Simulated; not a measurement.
# Stack of 1T-FeClI under MoSi2As4, upper layer turned by 180° in a perpendicular field

What dipole does a perpendicular field induce in the stack of 1T-FeClI under MoSi2As4, upper layer turned by 180°? A positive field points along +c.

Method: plane-wave DFT, PBE-D3(BJ), built-in PAW.

### 1. Set-up

The cell holds 10 atoms: 1 I, 1 Fe, 1 Cl, 4 As, 2 Si and 1 Mo. Its edges and angles: a = 3.617 Å, b = 3.617 Å, c = 60.190 Å, α = 90.0°, β = 90.0°, γ = 120.0°. Regions: layer 1: 1T-FeClI, 3 atoms (1 I, 1 Fe and 1 Cl); layer 2: MoSi2As4, 7 atoms (4 As, 2 Si and 1 Mo). Vacuum lies along c.

### 2. Relaxation

The starting cell is a guess, so the in-plane lattice and the atoms are relaxed first, with the slab cut off from its images along the normal.

input.yaml reads:

```yaml
crystal:
  lattice:
    - [3.616991, 0.0, 0.0]
    - [-1.8084955, 3.1324060913, 0.0]
    - [0.0, 0.0, 60.189645987]
  atoms:
    - { symbol: I, position: [0.6666666667, 0.3333333333, 0.3788026932] }
    - { symbol: Fe, position: [0.0, 0.0, 0.4064408447], spin: 4.0 }
    - { symbol: Cl, position: [0.3333333333, 0.6666666667, 0.4224876908] }
    - { symbol: As, position: [0.3333333333, 0.6666666667, 0.473160858] }
    - { symbol: Si, position: [0.0, 0.0, 0.4858203631] }
    - { symbol: As, position: [0.0, 0.0, 0.5228699248] }
    - { symbol: Mo, position: [0.3333333333, 0.6666666667, 0.5471790824] }
    - { symbol: As, position: [0.0, 0.0, 0.5714882401] }
    - { symbol: Si, position: [0.0, 0.0, 0.6085378018] }
    - { symbol: As, position: [0.3333333333, 0.6666666667, 0.6211973068] }
  periodic: [true, true, false]
magnetization:
  spin_polarized: true
kpoints:
  mp_grid: { grid: [12, 12, 1] }
hamiltonian:
  xc: pbe
  dispersion: d3bj
scf:
  occupations: { method: fermi_dirac, width: 0.05 }
  convergence: { dr2_threshold: 1.0e-09 }
relax:
  f_tol: 0.004
  max_steps: 90
  cell: {}
output:
  write_potential: true
  write_density: true
  volumetric_format: npy
```

Started as:

```console
dft run input.yaml --threads 4 --pin off --max-ram 12288MiB --backend cpu --events-out ev --progress --plain --runs-dir out
```

Numbers of over 12 decimals in the logs are rounded to 6 here.

The program printed:

```text
Warning: relax.cell: scf.convergence.dr2_threshold = 1e-9 eV is looser than the 1.65384744838e-10 eV advised for a relaxation that steers and ends on the stress (1e-10 eV for each atom of the cell: 10, times the square of relax.cell.stress_2d_tol = 0.05 N/m over 24.6 Å (the atoms' height at the walk's start and 5 Å past either face), 2.033e-2 GPa, over a crystal's default 0.05). What an SCF threshold leaves in a stress goes as its square root, and in the free energy as the threshold itself, and one threshold admits the most on a small cell: [figures from the program's tests cut] Set scf.convergence.dr2_threshold to 1.65384744838e-10 eV or tighter. [rest of the remark cut]
Engine: dft, aarch64-unknown-linux-gnu
Pseudopotentials: kind: paw
Pseudopotential: I, paw, valence charge 17, recommended cutoff 420 eV (normal), I.paw
Pseudopotential: Fe, paw, valence charge 16, recommended cutoff 420 eV (normal), Fe.paw
Pseudopotential: Cl, paw, valence charge 7, recommended cutoff 420 eV (normal), Cl.paw
Pseudopotential: As, paw, valence charge 15, recommended cutoff 420 eV (normal), As.paw
Pseudopotential: Si, paw, valence charge 4, recommended cutoff 420 eV (normal), Si.paw
Pseudopotential: Mo, paw, valence charge 14, recommended cutoff 420 eV (normal), Mo.paw
Functional definition: PBE
  parameter kappa = 0.804
  parameter beta = 0.066725
  exchange = pbe_x(kappa = kappa, mu = beta*pi^2/3)
  correlation = pbe_c(beta = beta)
Crystal: 10 atoms, lattice volume = 681.942 Å³
Basis set: ecut = 420 eV, 13113 PW (Γ), exchange–correlation on 50×50×810 points (8 copies of the dense FFT grid, shifted against one another)
Bands: 76, of which v1, the nominal top of the filled ones, is band 61 counted from 1 (60 counted from 0)
Symmetry: 6 space group operations
Space group: P3m1 (ITA 156), of the structure as read, at distance tolerance 8.8e-5 Å
Magnetic group: BNS 156.49 (UNI 1279), of the structure as read, at distance tolerance 8.8e-5 Å
k-points: 19 of 144 (time reversal used)
Non-local potential: I, projectors of the file, l = 0: 2, l = 1: 2, l = 2: 2, l = 3: 2
Non-local potential: Fe, projectors of the file, l = 0: 3, l = 1: 2, l = 2: 3, l = 3: 1
Non-local potential: Cl, projectors of the file, l = 0: 2, l = 1: 2, l = 2: 2
Non-local potential: As, projectors of the file, l = 0: 2, l = 1: 2, l = 2: 3, l = 3: 1
Non-local potential: Si, projectors of the file, l = 0: 2, l = 1: 2, l = 2: 2
Non-local potential: Mo, projectors of the file, l = 0: 3, l = 1: 2, l = 2: 2, l = 3: 1
PAW form: soft (Blöchl's): semilocal exchange-correlation on the pseudo side does not see the compensation charge
PAW one-centre angular grid: I, 590 points (default); XC on 64 Gauss nodes
PAW one-centre angular grid: Fe, 590 points (default); XC on 64 Gauss nodes
PAW one-centre angular grid: Cl, 110 points (default); XC on 64 Gauss nodes
PAW one-centre angular grid: As, 590 points (default); XC on 64 Gauss nodes
PAW one-centre angular grid: Si, 110 points (default); XC on 64 Gauss nodes
PAW one-centre angular grid: Mo, 590 points (default); XC on 64 Gauss nodes
Initial density: superposition of atomic densities (neutral atoms: chi_scale 0, normalization atom)
Starting moments: Σ|m| = 4 μB on 1 of 10 sites
Initial wavefunctions: pseudopotential atomic-orbital guess
Functional: x = pbe(κ = 0.804, μ = 0.219515), c = pbe(β = 0.066725)
SCF iter   1: F=—  HF=-38728.855370 eV  |F-HF|=—  |Δ(HF+E_count)|=         —  Δρ=1.36e-2 (↑1.35e-2 ↓1.36e-2)  dr2=9.39e0  dr2_m=4.60e-2  M=4.161 μB ∫|m|=4.174 μB  β_m=0.30  ethr=3.10e-3  ⟨swp⟩=13.6  Hψ=17530  notcnv=0  defer=36
Mixer restart at iter 1: flushing history
preconditioner: auto → LDOS  [metal: Δε(μ)=0.025 eV  Ē_g=9.148 eV  σ=0.050 eV  W_gap=0.12  n_scr=80 (ndim 8)  ℏωp=10.6 eV  f_vac=0.692  D(μ)=4.61/eV (n_scr^D=20)]
spin=Collinear: LDOS preconditioning applied to the charge; magnetization (m = ρ↑ − ρ↓) channel mixes plain (no charge-response kernel on spin).
SCF iter   2: F=—  HF=-38727.921049 eV  |F-HF|=—  |Δ(HF+E_count)|=   9.34e-1  Δρ=7.39e-3 (↑7.39e-3 ↓7.32e-3)  dr2=2.86e0  dr2_m=2.83e-2  M=4.102 μB ∫|m|=4.116 μB  β_m=0.36  ethr=3.10e-3  ⟨swp⟩=3.6  Hψ=5276  notcnv=0  defer=201
SCF iter   3: F=—  HF=-38727.941969 eV  |F-HF|=—  |Δ(HF+E_count)|=   2.09e-2  Δρ=5.27e-3 (↑5.27e-3 ↓4.38e-3)  dr2=1.07e0  dr2_m=3.11e-2  M=4.031 μB ∫|m|=4.048 μB  β_m=0.56  ethr=2.35e-3  ⟨swp⟩=2.2  Hψ=3596  notcnv=0  defer=201
SCF iter   4: F=—  HF=-38728.050313 eV  |F-HF|=—  |Δ(HF+E_count)|=   1.08e-1  Δρ=3.22e-3 (↑3.22e-3 ↓2.15e-3)  dr2=1.16e-1  dr2_m=3.52e-2  M=3.890 μB ∫|m|=3.916 μB  β_m=0.67  ethr=8.77e-4  ⟨swp⟩=3.2  Hψ=4998  notcnv=0  defer=213
SCF iter   5: F=—  HF=-38728.116067 eV  |F-HF|=—  |Δ(HF+E_count)|=         —  Δρ=2.54e-3 (↑1.45e-3 ↓2.54e-3)  dr2=2.64e-1  dr2_m=1.82e-2  M=3.789 μB ∫|m|=3.820 μB  β_m=0.67  ethr=9.52e-5  ⟨swp⟩=4.1  Hψ=6142  notcnv=0  defer=217
SCF iter   6: F=—  HF=-38728.133056 eV  |F-HF|=—  |Δ(HF+E_count)|=   1.70e-2  Δρ=1.32e-3 (↑1.25e-3 ↓1.32e-3)  dr2=5.89e-1  dr2_m=2.11e-4  M=3.768 μB ∫|m|=3.802 μB  β_m=0.50  ethr=9.52e-5  ⟨swp⟩=4.5  Hψ=5969  notcnv=0  defer=214
SCF iter   7: F=—  HF=-38728.091280 eV  |F-HF|=—  |Δ(HF+E_count)|=   4.18e-2  Δρ=5.24e-4 (↑4.90e-4 ↓5.24e-4)  dr2=9.37e-2  dr2_m=1.02e-4  M=3.778 μB ∫|m|=3.812 μB  β_m=0.57  ethr=9.52e-5  ⟨swp⟩=3.3  Hψ=4789  notcnv=0  defer=235
SCF iter   8: F=—  HF=-38728.085540 eV  |F-HF|=—  |Δ(HF+E_count)|=   5.74e-3  Δρ=3.27e-4 (↑1.83e-4 ↓3.27e-4)  dr2=1.79e-2  dr2_m=1.04e-4  M=3.776 μB ∫|m|=3.810 μB  β_m=0.45  ethr=7.68e-5  ⟨swp⟩=2.1  Hψ=4111  notcnv=0  defer=235
SCF iter   9: F=—  HF=-38728.084519 eV  |F-HF|=—  |Δ(HF+E_count)|=   1.02e-3  Δρ=1.38e-4 (↑8.91e-5 ↓1.38e-4)  dr2=4.51e-3  dr2_m=1.41e-5  M=3.775 μB ∫|m|=3.808 μB  β_m=0.42  ethr=1.47e-5  ⟨swp⟩=2.2  Hψ=4019  notcnv=0  defer=236
SCF iter  10: F=—  HF=-38728.084454 eV  |F-HF|=—  |Δ(HF+E_count)|=   6.50e-5  Δρ=7.00e-5 (↑7.00e-5 ↓6.61e-5)  dr2=1.30e-3  dr2_m=8.99e-6  M=3.775 μB ∫|m|=3.808 μB  β_m=0.41  ethr=3.70e-6  ⟨swp⟩=2.0  Hψ=3724  notcnv=0  defer=236
SCF iter  11: F=—  HF=-38728.084476 eV  |F-HF|=—  |Δ(HF+E_count)|=   2.22e-5  Δρ=1.80e-5 (↑1.74e-5 ↓1.80e-5)  dr2=2.08e-5  dr2_m=1.00e-6  M=3.774 μB ∫|m|=3.807 μB  β_m=0.46  ethr=1.06e-6  ⟨swp⟩=2.0  Hψ=3636  notcnv=0  defer=237
SCF iter  12: F=—  HF=-38728.084426 eV  |F-HF|=—  |Δ(HF+E_count)|=   4.99e-5  Δρ=9.90e-6 (↑7.30e-6 ↓9.90e-6)  dr2=2.01e-6  dr2_m=2.19e-7  M=3.774 μB ∫|m|=3.807 μB  β_m=0.48  ethr=1.71e-8  ⟨swp⟩=3.4  Hψ=5081  notcnv=0  defer=237
[...]
spin=Collinear: LDOS preconditioning applied to the charge; magnetization (m = ρ↑ − ρ↓) channel mixes plain (no charge-response kernel on spin).
SCF iter   2: F=—  HF=-38730.234448 eV  |F-HF|=—  |Δ(HF+E_count)|=   2.24e-4  Δρ=4.12e-6 (↑4.12e-6 ↓2.44e-6)  dr2=2.26e-7  dr2_m=5.99e-9  M=3.939 μB ∫|m|=3.979 μB  β_m=0.49  ethr=1.90e-10  ⟨swp⟩=5.3  Hψ=9568  notcnv=0
SCF iter   3: F=—  HF=-38730.234448 eV  |F-HF|=—  |Δ(HF+E_count)|=   7.35e-8  Δρ=1.74e-6 (↑1.74e-6 ↓8.69e-7)  dr2=8.44e-8  dr2_m=3.07e-9  M=3.939 μB ∫|m|=3.979 μB  β_m=0.55  ethr=1.85e-10  ⟨swp⟩=2.6  Hψ=4560  notcnv=0
SCF iter   4: F=—  HF=-38730.234448 eV  |F-HF|=—  |Δ(HF+E_count)|=   6.16e-8  Δρ=8.48e-7 (↑8.23e-7 ↓8.48e-7)  dr2=2.35e-7  dr2_m=1.04e-9  M=3.939 μB ∫|m|=3.979 μB  β_m=0.55  ethr=6.92e-11  ⟨swp⟩=3.0  Hψ=4327  notcnv=0
SCF iter   5: F=—  HF=-38730.234448 eV  |F-HF|=—  |Δ(HF+E_count)|=   3.04e-8  Δρ=4.10e-7 (↑4.10e-7 ↓3.76e-7)  dr2=2.35e-8  dr2_m=1.01e-10  M=3.939 μB ∫|m|=3.979 μB  β_m=0.55  ethr=6.92e-11  ⟨swp⟩=2.2  Hψ=3815  notcnv=0
SCF iter   6: F=—  HF=-38730.234448 eV  |F-HF|=—  |Δ(HF+E_count)|=   1.15e-8  Δρ=2.10e-7 (↑2.07e-7 ↓2.10e-7)  dr2=6.77e-9  dr2_m=4.21e-12  M=3.939 μB ∫|m|=3.979 μB  β_m=0.45  ethr=1.93e-11  ⟨swp⟩=3.0  Hψ=4469  notcnv=0
SCF iter   7: F=—  HF=-38730.234448 eV  |F-HF|=—  |Δ(HF+E_count)|=   2.53e-9  Δρ=1.06e-7 (↑1.06e-7 ↓8.45e-8)  dr2=2.05e-10  dr2_m=3.19e-12  M=3.939 μB ∫|m|=3.979 μB  β_m=0.41  ethr=5.55e-12  ⟨swp⟩=2.8  Hψ=4055  notcnv=0
SCF iter   8: F=-38730.234448 eV  HF=-38730.234448 eV  |F-HF|=8.29e-10  |Δ(HF+E_count)|=   1.82e-9  Δρ=1.74e-7 (↑7.22e-8 ↓1.74e-7)  dr2=8.54e-10  dr2_m=7.99e-11  M=3.939 μB ∫|m|=3.979 μB  ethr=1.00e-12  ⟨swp⟩=12.6  Hψ=19772  notcnv=0
WARN: dispersion: an atom stands within reach of a switch of its C6 between two reference coordination numbers of its element: through that C6 alone, e_disp changes by 0.025 eV or more while the distances to its neighbours run over a stretch of 0.05 Å that contains this geometry (sites counted from 0 in the run's list of atoms or, in a supercell that it derives, in that cell's: here a list of 10) — site 1 (Fe): coordination number 5.323 (about 5.04 to 5.60 with every neighbour 0.05 Å farther or nearer), switch near 5.393 between the references 1.648 (weight 0.98) and 9.138 (weight 0.02), e_disp changing by some 0.14 eV. [rest of the remark cut]
SCF 18 converged in 8 iterations: F = -38730.234448 eV  dr2 = 8.54e-10
relax step  18: F+E_penalty+E_count = -38730.23444844 eV  Δ(F+E_penalty+E_count) = +3.278e-4 eV  max|allowed force component| = 3.261e-3 eV/Å  Δτ_max = 0.0000 Å  P = -0.024 N/m  Ω = 675.311 Å³  fix = [c, alpha, beta]  reactions: c -0.000 N/m  stress off target by 2.41e-2 N/m on what of the cell is left free  SCF on the basis re-selected at this cell (its energy is not comparable with the rows above)  (8 SCF iters)
basis re-selected at this cell: Δ(F+E_penalty+E_count) = +3.278e-4 eV, ΔP = -0.004 N/m vs the last step (what re-selecting the basis moved, of the pressure what is left beyond the Pulay correction that the steps carried, after the strain that the cell walked since its last selection, with what the two solves' SCF thresholds leave and, on support functions, any second-order correction that the steps lacked; it is no m [...]
WARN: The output density's exchange-correlation potential varies sharply where the density is thin. Do not read a vacuum level from v_tot or v_xc, or from such a field of the output density. On a cell that repeats whose density bears no net charge and no dipole along the vacuum's axis use v_es (v_loc + v_h of the components); under efield.dipole_correction with no amplitude use v_es + v_field, which holds any externa [...]
SCF converged after 8 iterations
Magnetization: 3.9387 μB (62.9694 up, 59.0306 down)
Absolute magnetization: 3.9798 μB (∫|ρ↑−ρ↓|, with the PAW one-centre terms)
Spin contamination: 0.0316 ħ² per cell (⟨S²⟩ above its minimum at these occupations)
Per-site moments (μB) at R_I (Å): [(0.187523, 1.135129), (3.353465, 1.026721), (0.136344, 1.026721), (0.00134608, 0.972320), (0.000683062, 0.967958), (0.000569029, 0.967958), (0.00158578, 1.053787), (-3.312368369962578e-5, 0.967563), (-1.2204983774817537e-5, 0.967563), (-3.9897358406050345e-6, 0.972796)]
Free energy (F): -38730.234448 eV
Harris-Foulkes:  -38730.234448 eV  (|F-HF|=8.29e-10)
Internal energy: -38730.213643 eV  (E = F + TS)
E sigma→0 (E₀):  -38730.224046 eV
Entropy (-TS):   -0.020805 eV (-2.081 meV/atom)
Fermi energy:    -4.689350 eV
--- Per-component energies (eV) ---
  E_band       = -3552.221573
  E_kinetic    = 1628.924771
  E_local      = -1036151.803100  (includes V_loc(G=0)·N_el)
  E_nonlocal   = -2318.307789
  E_hartree    = 517134.633377
  E_xc         = -960.982607
  E_vxc        = -1038.174202  (∫ρ·V_xc dr)
  E_paw        = -18415.587730  (= ΣΔE_a)
  E_vpaw       = 57.870673  (= ΣTr[D̂ρ^β])
  E_aug_tail   = 0.001019  (compensation charges beyond the density's cutoff)
  E_ewald      = 500356.338363
  E_disp       = -3.429947  (pairwise vdW)
  E_smearing   = -0.020805  (= −TS)
  E_closure    = 0.000000  (closes the sum)
  Σ components = -38730.234448   (vs F -38730.234448, Δ=0.00e0)
--- Forces (eV/Å), atoms counted from 1 ---
  atom   1  I      0.00000000    -0.00000000    -0.00106192
  atom   2  Fe     0.00000000     0.00000000     0.00326101
  atom   3  Cl     0.00000000     0.00000000    -0.00225687
  atom   4  As     0.00000000     0.00000000    -0.00313433
  atom   5  Si     0.00000000     0.00000000     0.00224397
  atom   6  As     0.00000000     0.00000000     0.00095349
  atom   7  Mo     0.00000000     0.00000000    -0.00081880
  atom   8  As     0.00000000     0.00000000    -0.00010040
  atom   9  Si     0.00000000     0.00000000     0.00141541
  atom  10  As     0.00000000     0.00000000    -0.00050473
  max |Σ_I F_I| component: 3.17e-6 eV/Å
--- 2D stress c σ (N/m, compression-positive) ---
       -0.024133      -0.000000      -0.000000
       -0.000000      -0.024133      -0.000000
       -0.000000      -0.000000      -0.000000
  P = ½ c Tr σ = -0.0241 N/m
--- Band table (eV; the first three rows and the last of 38) ---
  k-point 0 ↑: bands = [... 57 lower, -5.2531, -5.1875, -5.1875, -4.8129, -4.6348, -4.6348, -2.0835, -2.0615, ... 11 higher]
  k-point 1 ↑: bands = [... 57 lower, -5.4488, -5.4487, -5.3681, -5.0917, -4.8179, -4.7284, -2.3090, -2.1642, ... 11 higher]
  k-point 2 ↑: bands = [... 57 lower, -5.9392, -5.8689, -5.7603, -5.5508, -4.9973, -4.9454, -2.7340, -2.6800, ... 11 higher]
  k-point 18 ↓: bands = [... 57 lower, -4.7774, -4.5673, -4.4962, -4.3403, -4.0096, -3.6153, -3.5607, -3.1772, ... 11 higher]
  the weakly bound empty levels are not read free of the cell's end (no_gap_told)
--- Relaxed structure (17 steps of the walk, 15 accepted, 1 SCFs on fresh bases) ---
  F+E_penalty+E_count = -38730.23444844 eV   max|allowed force component| = 3.261e-3 eV/Å   (the final SCF, on the basis selected at the relaxed cell)
  cell:  # Å, volume = 675.3111 Å³
    - [3.599364, 0, 0]
    - [-1.799682, 3.117140, 0]
    - [0, 0, 60.189645987]
  atoms:
    - { symbol: I, position: [0.666667, 0.333333, 0.358898] }
    - { symbol: Fe, position: [-2.904465537636419e-17, -3.1456319030184456e-17, 0.388869] }
    - { symbol: Cl, position: [0.333333, 0.666667, 0.411629] }
    - { symbol: As, position: [0.333333, 0.666667, 0.471910] }
    - { symbol: Si, position: [-1.76896802306356e-18, -3.1456319030184456e-17, 0.490393] }
    - { symbol: As, position: [6.162913597559561e-19, -3.1456319030184456e-17, 0.529380] }
    - { symbol: Mo, position: [0.333333, 0.666667, 0.554096] }
    - { symbol: As, position: [1.581728282138192e-18, -3.1456319030184456e-17, 0.578782] }
    - { symbol: Si, position: [3.947416329494917e-18, -3.1456319030184456e-17, 0.617752] }
    - { symbol: As, position: [0.333333, 0.666667, 0.636276] }
```

The job ended after 30 min (4 threads of Arm Neoverse V2, shared host; peak memory 2.6 GiB).

Step by step:

| step | energy less that of the first step (eV) | largest force component (eV/Å) | volume (Å³) |
| --- | --- | --- | --- |
| 1 | 0.0000 | 3.2307 | 681.94 |
| 2 | -1.0505 | 1.4619 | 685.11 |
| 3 | -1.4547 | 0.8137 | 686.38 |
| 4 | -1.7201 | 0.4855 | 685.69 |
| 5 | -1.8867 | 0.1915 | 680.89 |
| 6 | -2.0211 | 3.2217 | 677.12 |
| 7 | -1.7709 | 1.7101 | 689.77 |
| 8 | -2.0168 | 1.0508 | 683.60 |
| 9 | -2.0884 | 0.6509 | 680.00 |
| 10 | -2.1197 | 0.5082 | 679.17 |
| 11 | -2.1438 | 0.2816 | 673.90 |
| 12 | -2.1452 | 0.2621 | 673.51 |
| 13 | -2.1483 | 0.1403 | 674.57 |
| 14 | -2.1495 | 0.1410 | 676.11 |
| 15 | -2.1500 | 0.0929 | 675.88 |
| 16 | -2.1503 | 0.0109 | 675.49 |
| 17 | -2.1503 | 0.0033 | 675.31 |
| 18* | -2.1500 | 0.0033 | 675.31 |

Relaxation steps marked * repeat the geometry before them on a plane-wave basis chosen anew for their cell, so energy and pressure can jump there. Relaxation steps 7, 8 were tried and not accepted.

Forces are held to the 6 operations that the run works with; a distortion that breaks them can't arise in this run.

| cell as run | before | after | change |
| --- | --- | --- | --- |
| a (Å) | 3.617 | 3.599 | -0.5 % |
| b (Å) | 3.617 | 3.599 | -0.5 % |

The atoms that moved most (Å, along periodic axes as changes of fractional coordinates times the final cell, across vacuum about the mean position):

| atom | dx | dy | dz | length |
| --- | --- | --- | --- | --- |
| I1 | 0.000 | 0.000 | -1.198 | 1.198 |
| Fe2 | 0.000 | 0.000 | -1.058 | 1.058 |
| As10 | 0.000 | 0.000 | 0.908 | 0.908 |
| Cl3 | 0.000 | 0.000 | -0.654 | 0.654 |
| Si9 | 0.000 | 0.000 | 0.555 | 0.555 |
| As8 | 0.000 | 0.000 | 0.439 | 0.439 |
| Mo7 | 0.000 | 0.000 | 0.416 | 0.416 |
| As6 | 0.000 | 0.000 | 0.392 | 0.392 |

This step gave:

* energy at zero smearing: -38730.2240 eV
* total moment: 3.939 μB

Site moment by atom:

| atom | site moment (μB) |
| --- | --- |
| I1 | 0.19 |
| Fe2 | 3.35 |
| Cl3 | 0.14 |
| As4 | 0.00 |
| Si5 | 0.00 |
| As6 | 0.00 |
| Mo7 | 0.00 |
| As8 | 0.00 |
| Si9 | 0.00 |
| As10 | 0.00 |

The lattice constant a goes from 3.617 to 3.599 Å.

(Part 1 of 4 ends here.)

[Logs are printed without paths, hosts, clocks, repeated set-up lines and the standing remarks that a program may print on its own settings, such as how far it seeks lower states.]

[Hosts, paths, dates, database ids (printed as entryN), source tags and the programs' standing remarks are cut or masked in the printed files.]

[Maps of the electrostatic potential energy from the program leave out the sawtooth potential of an applied field or a dipole correction, so their vacuum need not be flat; planar profiles and work functions include it.]
